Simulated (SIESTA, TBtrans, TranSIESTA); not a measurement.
# Transport through W chain with an S atom bridging one bond (relaxed at zero bias, lead layers held), part 3 of 6

Wanted: T(E) and the current-voltage curve of W chain with an S atom bridging one bond (relaxed at zero bias, lead layers held). The current runs along the third cell vector; the first and last atoms are layers of the leads.

SIESTA 5.4.2, TranSIESTA 5.4.2 and TBtrans 5.4.2; PBEsol, numerical atomic orbitals (DZP), PseudoDojo norm-conserving files converted to PSML; Green functions with half-infinite leads (the session's first sound run).

So far, transmission at the Fermi level: step 5 (T(E) at 0 V, case first run) 4.17. Also open channels of the lead: step 5 6.00.

## Step 6: Self-consistent junction under bias, case first run, bias 0.25 V

This step: PBEsol, numerical atomic orbitals (DZP), PseudoDojo norm-conserving files converted to PSML; open system by non-equilibrium Green functions (TranSIESTA 5.4.2).

The lower lead's level is set to +0.125 eV and the upper one's to -0.125 eV. The run starts from the density of the voltage before, since a large jump in bias often fails to converge.

The input, DEV.fdf:

```
SystemLabel DEV
NumberOfAtoms 13
NumberOfSpecies 2
%block ChemicalSpeciesLabel
  1 74 W
  2 16 S
%endblock ChemicalSpeciesLabel
LatticeConstant 1.0 Ang
%block LatticeVectors
  9.000000 0.000000 0.000000
  0.000000 9.000000 0.000000
  0.000000 0.000000 27.200000
%endblock LatticeVectors
AtomicCoordinatesFormat Ang
%block AtomicCoordinatesAndAtomicSpecies
  4.500000 4.500000 1.125000 1
  4.500000 4.500000 3.375000 1
  4.500000 4.500000 5.625000 1
  4.500000 4.500000 7.875000 1
  4.422304 4.500000 10.138514 1
  4.454104 4.500000 12.398381 1
  6.400418 4.500000 13.600055 2
  4.454080 4.500000 14.800902 1
  4.422296 4.500000 17.061352 1
  4.500000 4.500000 19.325000 1
  4.500000 4.500000 21.575000 1
  4.500000 4.500000 23.825000 1
  4.500000 4.500000 26.075000 1
%endblock AtomicCoordinatesAndAtomicSpecies
XC.Functional GGA
XC.Authors PBEsol
PAO.BasisSize DZP
PAO.EnergyShift 0.01 Ry
PAO.SplitNorm 0.15
Mesh.Cutoff 300 Ry
ElectronicTemperature 300 K
Spin non-polarized
MaxSCFIterations 120
SCF.MustConverge true
SCF.DM.Tolerance 0.002
SCF.H.Tolerance 0.03 eV
TS.SCF.DM.Tolerance 0.0001
TS.SCF.H.Tolerance 3.675e-04 Ry
SCF.Mixer.Method Pulay
SCF.Mixer.Weight 0.1
SCF.Mixer.History 4
WriteMullikenPop 1
%block kgrid.MonkhorstPack
  1 0 0 0.0
  0 1 0 0.0
  0 0 6 0.0
%endblock kgrid.MonkhorstPack
%block TS.Elecs
  Left
  Right
%endblock TS.Elecs
%block TS.Elec.Left
  HS ELEC.TSHS
  DM-init bulk
  chemical-potential Left
  semi-inf-direction -A3
  electrode-position 1
  bulk true
  Eta 0.0001 eV
  Out-of-core true
  tbt.Out-of-core false
%endblock TS.Elec.Left
%block TS.Elec.Right
  HS ELEC.TSHS
  DM-init bulk
  chemical-potential Right
  semi-inf-direction +A3
  electrode-position end -1
  bulk true
  Eta 0.0001 eV
  Out-of-core true
  tbt.Out-of-core false
%endblock TS.Elec.Right
%block TS.ChemPots
  Left
  Right
%endblock TS.ChemPots
%block TS.ChemPot.Left
  mu V/2
  contour.eq
    begin
      C-Left
      T-Left
    end
%endblock TS.ChemPot.Left
%block TS.Contour.C-Left
  part circle
  from -100.0 eV + V/2 to -10 kT + V/2
  points 40
  method g-legendre
%endblock TS.Contour.C-Left
%block TS.Contour.T-Left
  part tail
  from prev to inf
  points 10
  method g-fermi
%endblock TS.Contour.T-Left
%block TS.ChemPot.Right
  mu -V/2
  contour.eq
    begin
      C-Right
      T-Right
    end
%endblock TS.ChemPot.Right
%block TS.Contour.C-Right
  part circle
  from -100.0 eV - V/2 to -10 kT - V/2
  points 40
  method g-legendre
%endblock TS.Contour.C-Right
%block TS.Contour.T-Right
  part tail
  from prev to inf
  points 10
  method g-fermi
%endblock TS.Contour.T-Right
TS.Elecs.Neglect.Principal true
TS.Contours.Eq.Pole 2.5 eV
%block TS.Contours.nEq
  neq
%endblock TS.Contours.nEq
%block TS.Contour.nEq.neq
  part line
  from -|V|/2 - 5 kT to |V|/2 + 5 kT
  delta 0.02 eV
  method mid-rule
%endblock TS.Contour.nEq.neq
SaveElectrostaticPotential true
DM.UseSaveDM true
SolutionMethod transiesta
TS.Voltage 0.25 eV
TS.SCF.dQ.Converge false
TS.Contours.nEq.Eta 0.005 eV
```

The run is started by

```
$ OMP_NUM_THREADS=1 mpirun -n 4 siesta DEV.fdf > main.scf0.25.out
```

What it wrote:

```text
[set-up: chosen lines alone; mixer, timer, moment and ruler lines and repeats of a warning are left out throughout]
                           *  WELCOME TO SIESTA  *
reinit: Reading from file DEV.fdf
reinit: System Label: DEV
Semicore shell(s) with  8 electrons included in the valence for W
# WARNING: This information might be incomplete!
siesta: System type = chain
initatomlists: Number of atoms, orbitals, and projectors:     13   241   402
redata: Spin configuration                          = none
redata: Mesh Cutoff                                 =   300.0000 Ry
redata: Max. number of SCF Iter                     =      120
Total number of electrons:   174.000000
siesta: k-grid: Number of k-points = 4
ts: Voltage                                         =    0.2500 Volts
ts: Electronic temperature                          =  300.000000 K
ts: Solution method                                 =    BTD
ts:           >> Electrodes <<
ts: >> Left
ts:   Semi-infinite direction for electrode         = negative wrt. E3
ts:   Chemical shift                                =    0.125000 eV
ts:   Electronic temperature                        =  300.000000 K
ts:   Bulk H, S in electrode region                 =    T
ts: >> Right
ts:   Semi-infinite direction for electrode         = positive wrt. E3
ts:   Chemical shift                                =   -0.125000 eV
ts:   Electronic temperature                        =  300.000000 K
ts:   Bulk H, S in electrode region                 =    T
ts:            >> Residual contour <<
ts:    Number of poles                              =   16
ts:    Number of poles                              =   16
ts:          >> Equilibrium contour <<
ts:         >> non-Equilibrium contour <<
 Left principal cell is perfect!
 Right principal cell is perfect!
Attempting to read DM, EDM from TSDE file... Succeeded...
                     *  WELCOME TO TRANSIESTA  *
InitMesh: MESH = 96 x 96 x 288 = 2654208
InitMesh: Mesh cutoff (required, used) =   300.000   309.848 Ry
[...]
transiesta: Charge distribution, target =    174.00000
Total charge                  [Q]  :    173.98707
Device                        [D]  :     60.72677
Left                          [E1] :    54.55417
Left                 / device [C1] :     1.35315
Right                         [E2] :    54.55417
Right                / device [C2] :     1.35298
Other                         [O]  :      1.44583
Excess charge                [dQ]  : -1.29252E-02
ts-q:         D        E1        C1        E2        C2         dQ
ts-q:    60.724    54.554     1.420    54.554     1.216 -0.856E-01
[...]
iscf     Eharris(eV)        E_KS(eV)     FreeEng(eV)     dDmax    Ef(eV) dHmax(eV)
ts-scf:    1   -32181.387783   -32184.268820   -32184.268820  0.091976 -3.754792  3.544371
ts-q:    61.048    54.554     1.004    54.554     1.527  0.132E+00
ts-scf:    2   -32150.944447   -32175.452421   -32175.452421  0.324843 -3.754792 13.890698
ts-q:    60.816    54.554     1.388    54.554     1.376  0.133E+00
ts-scf:    3   -32192.274789   -32188.872240   -32188.872240  0.258223 -3.754792  1.067771
ts-q:    60.733    54.554     1.377    54.554     1.364  0.285E-01
ts-scf:    4   -32186.671967   -32187.785472   -32187.785472  0.012017 -3.754792  0.350141
ts-q:    60.760    54.554     1.368    54.554     1.355  0.370E-01
ts-scf:    5   -32186.540414   -32187.166220   -32187.166220  0.009936 -3.754792  0.300678
ts-q:    60.736    54.554     1.358    54.554     1.349 -0.364E-02
ts-scf:    6   -32185.626770   -32186.399965   -32186.399965  0.006440 -3.754792  0.097952
ts-q:    60.730    54.554     1.357    54.554     1.346 -0.126E-01
ts-scf:    7   -32186.143989   -32186.272920   -32186.272920  0.001892 -3.754792  0.048800
ts-q:    60.730    54.554     1.355    54.554     1.348 -0.132E-01
ts-scf:    8   -32186.277791   -32186.275338   -32186.275338  0.001829 -3.754792  0.041438
ts-q:    60.731    54.554     1.355    54.554     1.348 -0.111E-01
ts-scf:    9   -32186.388562   -32186.331850   -32186.331850  0.000894 -3.754792  0.038527
ts-q:    60.731    54.554     1.354    54.554     1.348 -0.123E-01
ts-scf:   10   -32186.301354   -32186.316711   -32186.316711  0.001734 -3.754792  0.023115
ts-q:    60.727    54.554     1.354    54.554     1.348 -0.168E-01
ts-scf:   11   -32186.279464   -32186.298441   -32186.298441  0.000964 -3.754792  0.042004
ts-q:    60.731    54.554     1.354    54.554     1.349 -0.125E-01
ts-scf:   12   -32186.379752   -32186.338859   -32186.338859  0.001199 -3.754792  0.006975
ts-q:    60.730    54.554     1.354    54.554     1.349 -0.129E-01
ts-scf:   13   -32186.325634   -32186.332273   -32186.332273  0.000233 -3.754792  0.003205
ts-q:    60.730    54.554     1.354    54.554     1.349 -0.126E-01
ts-scf:   14   -32186.334328   -32186.333282   -32186.333282  0.000193 -3.754792  0.005485
ts-q:    60.730    54.554     1.354    54.554     1.349 -0.129E-01
ts-scf:   15   -32186.315157   -32186.324255   -32186.324255  0.000433 -3.754792  0.005032
ts-q:    60.730    54.554     1.354    54.554     1.349 -0.131E-01
ts-scf:   16   -32186.316485   -32186.320381   -32186.320381  0.000090 -3.754792  0.004271
SCF Convergence by DM+H criterion
max |DM_out - DM_in|         :     0.0000899822
max |H_out - H_in|      (eV) :     0.0042711313
     Q(TS) - Q(dev)          :    -0.0131171744
SCF cycle converged after 16 iterations
[...]
siesta: E_KS(eV) =           -24968.3538
[...]
Max    5.331762    constrained
[...]
Max    5.331762    constrained
[...]
transiesta: Charge distribution, target =    174.00000
Total charge                  [Q]  :    173.98688
Device                        [D]  :     60.73015
Left                          [E1] :    54.55417
Left                 / device [C1] :     1.35362
Right                         [E2] :    54.55417
Right                / device [C2] :     1.34895
Other                         [O]  :      1.44583
Excess charge                [dQ]  : -1.31172E-02
[...]
siesta: Final energy (eV):
siesta:  Band Struct. =   -5340.967603
siesta:       Kinetic =    6847.173230
siesta:       Hartree =   17903.289537
siesta:         Edftu =       0.000000
siesta:       Eso     =       0.000000
siesta:    Ext. field =       0.000000
siesta:         Exch. =   -5049.793984
siesta:         Corr. =    -383.604358
siesta:     Bulk bias =       0.000000
siesta:   Exch.-corr. =   -5433.398342
siesta:  Ion-electron =  -44228.520558
siesta:       Ion-ion =     -56.897688
siesta:       Ekinion =       0.000000
siesta: D3 dispersion =       0.000000
siesta:         Total =  -24968.353822
ts:         E-dN  =      -0.039306
ts:     Band Stru =   -1847.842877
ts:       Kinetic =    2369.168516
ts:      Ion-elec =  -46968.482403
ts:         Total =  -32186.320381
siesta:         Fermi =      -3.754792
siesta: Atomic forces (eV/Ang):
siesta:      1    0.000105    0.000000   -0.162902
siesta:      2    0.000315    0.000000    0.006312
siesta:      3   -0.308562   -0.000000   -0.527809
siesta:      4    3.036823    0.000000   -3.216714
siesta:      5   -2.697433   -0.000000    3.997515
siesta:      6   -0.091666   -0.000000   -0.142081
siesta:      7   -0.047311   -0.000000    0.100406
siesta:      8    0.203718    0.000000   -0.149103
siesta:      9   -3.298582   -0.000000   -5.331762
siesta:     10    3.472019   -0.000000    4.909376
siesta:     11   -0.275284    0.000000    0.578988
siesta:     12    0.000377   -0.000000    0.005187
siesta:     13    0.000114   -0.000000   -0.173719
siesta: ----------------------------------------
siesta:    Tot   -0.005367   -0.000000   -0.106307
[...]
WARNING: BASIS_ENTHALPY and BASIS_HARRIS_ENTHALPY files are deprecated. They will be removed in future releases.
[...]
Mulliken Atomic Populations:
Atom #   charge [q] valence [e]  Species
     1    -0.000000   14.000000  W
     2    -0.000000   14.000000  W
     3     0.004694   13.995306  W
     4     0.041410   13.958590  W
     5    -0.062671   14.062671  W
     6     0.097780   13.902220  W
     7    -0.160456    6.160456  S
     8     0.108043   13.891957  W
     9    -0.064125   14.064125  W
    10     0.042318   13.957682  W
    11     0.006123   13.993877  W
    12     0.000000   14.000000  W
    13     0.000000   14.000000  W
--------------------
 Total     0.013117
[...]
dhscf: Vacuum level (max, mean) =    0.218206   -0.021330 eV
[...]
Job completed
Job completed
```

Run time: 16 s. Hardware: 4 MPI ranks of Arm Neoverse V2, shared host; peak memory 0.94 GiB.

This step gave:

```yaml
excess_charge_of_the_open_region: -0.0131 e
```

Electrostatic, mean over the points within 1.5 Å of the atoms' projections. Table of potential energy less that at 0 V, bias 0.25 V by z:

z (Å), potential energy less that at 0 V, bias 0.25 V (eV) and a bar from the least value:
```
        0      0.125 ##############################
        1      0.121 ##############################
        2      0.118 #############################
        3      0.114 #############################
        4      0.111 ############################
        5      0.109 ############################
        6      0.108 ############################
        7      0.112 ############################
        8      0.114 #############################
        9      0.106 ############################
       10      0.075 ########################
       11      0.041 ####################
       12      0.037 ###################
       13      0.005 ################
       14      0.000 ###############
       15     -0.036 ###########
       16     -0.042 ##########
       17     -0.076 ######
       18     -0.106 ##
       19     -0.119 #
       20     -0.116 #
       21     -0.111 ##
       22     -0.110 ##
       23     -0.112 ##
       24     -0.115 #
       25     -0.118 #
       26     -0.122 
       27     -0.125
```

The open region is not held to a fixed charge; it ends 0.013 electron under neutrality, which is small. Over a third of the bias falls in the electrode layers or within 2 Å of them; a longer scattering region was not tried.

## Step 7: Transmission and current under bias, case first run, bias 0.25 V

This step: PBEsol, numerical atomic orbitals (DZP), PseudoDojo norm-conserving files converted to PSML; open system by non-equilibrium Green functions (TBtrans 5.4.2).

The transmission is formed anew from the Hamiltonian under bias, and the current is its integral weighted by the difference of the leads' Fermi functions.

The input, TBT.fdf:

```
TS.Voltage 0.25 eV
%block TBT.k
  1 0 0 0.0
  0 1 0 0.0
  0 0 1 0.0
%endblock TBT.k
%block TBT.Contour.line
  from -2.0125 eV to 2.0125 eV
  delta 0.025 eV
  method mid-rule
%endblock TBT.Contour.line
TBT.T.Bulk true
TBT.DOS.Gf true
TBT.T.Eig 3
TBT.Elecs.Eta 0.0001 eV
TBT.DOS.A true
TBT.Current.Orb true
%include DEV.fdf
```

The run is started by

```
$ OMP_NUM_THREADS=1 mpirun -n 4 tbtrans TBT.fdf > main.tbt0.25.out
```

What it wrote:

```text
[set-up: chosen lines alone; mixer, timer, moment and ruler lines and repeats of a warning are left out throughout]
                           *  WELCOME TO TBtrans  *
reinit: Reading from file TBT.fdf
reinit: System Label: DEV
tbt: Number of transport k-points = 1
tbt: Electronic temperature (reference)             =  300.0000 K
tbt: Voltage                                        =    0.2500 Volts
tbt:           >> Electrodes <<
tbt: >> Left
tbt:   Chemical shift                               =    0.125000 eV
tbt:   Electronic temperature                       =  300.000000 K
tbt:   Electrode self-energy imaginary Eta          =  0.1000E-03 eV
tbt: >> Right
tbt:   Chemical shift                               =   -0.125000 eV
tbt:   Electronic temperature                       =  300.000000 K
tbt:   Electrode self-energy imaginary Eta          =  0.1000E-03 eV
ts:              >> TBtrans contour <<
 Left principal cell is perfect!
 Right principal cell is perfect!
Region (5): [A]-device
  [ 5 -- 9 ]
  [ 1 -- 4 ]
  [ 5 -- 8 ]
  [ 10 -- 13 ]
  [ 6 -- 9 ]
Region (2): [TRI] device region
tbt: [memory] sum of electrode and sparse: 1.255 MB
tbt: Estimated file size of DEV.TBT.nc: 4.680 MB
[...]
Currents (ensure entire Fermi function window):
Left -> Right, V [V] / I [A]: 0.250000     V / 0.403214E-04 A
Left -> Right, V [V] / P [W]: 0.250000     V / -.504898E-05 W
```

Elapsed: 2.7 s, on 4 MPI ranks; peak memory 0.18 GiB.

Numbers from this step:

| Quantity | Value |
| --- | --- |
| transmission at the Fermi level | 4.167 |
| current | 8.06e-5 A, both spins |

One spin; bias 0.25 V. Transmission against energy, zero at the mean Fermi level:

```csv
energy (eV),transmission
-2.000,2.66
-1.800,2.76
-1.600,2.83
-1.400,2.87
-1.200,2.90
-1.000,2.97
-0.800,3.72
-0.600,3.81
-0.400,4.11
-0.200,4.17
-0.100,4.17
0.000,4.17
0.200,4.12
0.400,4.04
0.600,3.94
0.800,3.82
1.000,3.67
1.200,3.47
1.400,3.17
1.600,2.70
1.800,1.83
2.000,1.30
```

The current is 80.6 μA for both spins, so I/V is 4.16 G0. TBtrans prints one spin, half of that. By hand: Landauer's sum over the window from -0.125 to 0.125 eV: T at five even points is 4.17, 4.17, 4.17, 4.16, 4.14, Simpson's rule gives a mean of 4.16, and I ≈ 77.48 µS × 4.16 × 0.25 V = 80.7 μA, with sharp Fermi edges.

## Step 8: The open system under bias, case first run, bias 0.5 V

This step: PBEsol, numerical atomic orbitals (DZP), PseudoDojo norm-conserving files converted to PSML; open system by non-equilibrium Green functions (TranSIESTA 5.4.2).

The bias moves on to 0.5 V from the last converged density.

Edit DEV.fdf of step 6 so:

```diff
@@ -136,3 +136,3 @@
 SolutionMethod transiesta
-TS.Voltage 0.25 eV
+TS.Voltage 0.5 eV
 TS.SCF.dQ.Converge false
```

The run is started by

```
$ OMP_NUM_THREADS=1 mpirun -n 4 siesta DEV.fdf > main.scf0.5.out
```

What it wrote:

```text
[...]
initatomlists: Number of atoms, orbitals, and projectors:     13   241   402
siesta: k-grid: Number of k-points = 4
ts: Voltage                                         =    0.5000 Volts
Attempting to read DM, EDM from TSDE file... Succeeded...
InitMesh: MESH = 96 x 96 x 288 = 2654208
[...]
iscf     Eharris(eV)        E_KS(eV)     FreeEng(eV)     dDmax    Ef(eV) dHmax(eV)
[...]
ts-scf:   14   -32186.203086   -32186.218508   -32186.218508  0.000592 -3.754792  0.008983
ts-q:    60.741    54.554     1.350    54.554     1.342 -0.131E-01
[...]
ts-q:    60.741    54.554     1.350    54.554     1.342 -0.133E-01
ts-scf:   17   -32186.229950   -32186.225550   -32186.225550  0.000100 -3.754792  0.003391
[...]
SCF Convergence by DM+H criterion
max |DM_out - DM_in|         :     0.0000998353
max |H_out - H_in|      (eV) :     0.0033905967
     Q(TS) - Q(dev)          :    -0.0133239715
SCF cycle converged after 17 iterations
Total charge                  [Q]  :    173.98668
Excess charge                [dQ]  : -1.33240E-02
siesta:         Total =  -24968.258991
siesta:         Fermi =      -3.754792
dhscf: Vacuum level (max, mean) =    0.222645   -0.020580 eV
Job completed
```

Wall time 17 s (4 MPI ranks); peak memory 1 GiB.

Electrostatic, mean over the points within 1.5 Å of the atoms' projections. Potential energy less that at 0 V, bias 0.5 V against z:

z (Å), potential energy less that at 0 V, bias 0.5 V (eV) and a bar from the least value:
```
        0      0.250 ##############################
        1      0.243 ##############################
        2      0.235 #############################
        3      0.228 #############################
        4      0.222 ############################
        5      0.217 ############################
        6      0.216 ############################
        7      0.222 ############################
        8      0.226 #############################
        9      0.209 ############################
       10      0.142 ########################
       11      0.081 ####################
       12      0.077 ####################
       13      0.014 ################
       14      0.003 ###############
       15     -0.065 ###########
       16     -0.081 ##########
       17     -0.149 ######
       18     -0.211 ##
       19     -0.236 #
       20     -0.230 #
       21     -0.220 ##
       22     -0.220 ##
       23     -0.224 ##
       24     -0.229 #
       25     -0.236 #
       26     -0.243 
       27     -0.250
```

The open region is not held to a fixed charge; it ends 0.013 electron under neutrality, which is small. Over a third of the bias falls in the electrode layers or within 2 Å of them; a longer scattering region was not tried.

[end of part 3 of 6]

[Logs are printed without paths, hosts, clocks, repeated set-up lines and the standing remarks that a program may print on its own settings, such as how far it seeks lower states.]

[Hosts, paths, dates, database ids (printed as entryN), source tags and the programs' standing remarks are cut or masked in the printed files.]

[The hand estimate by Mott's formula is printed only where it lies within 25 % of the full integral.]
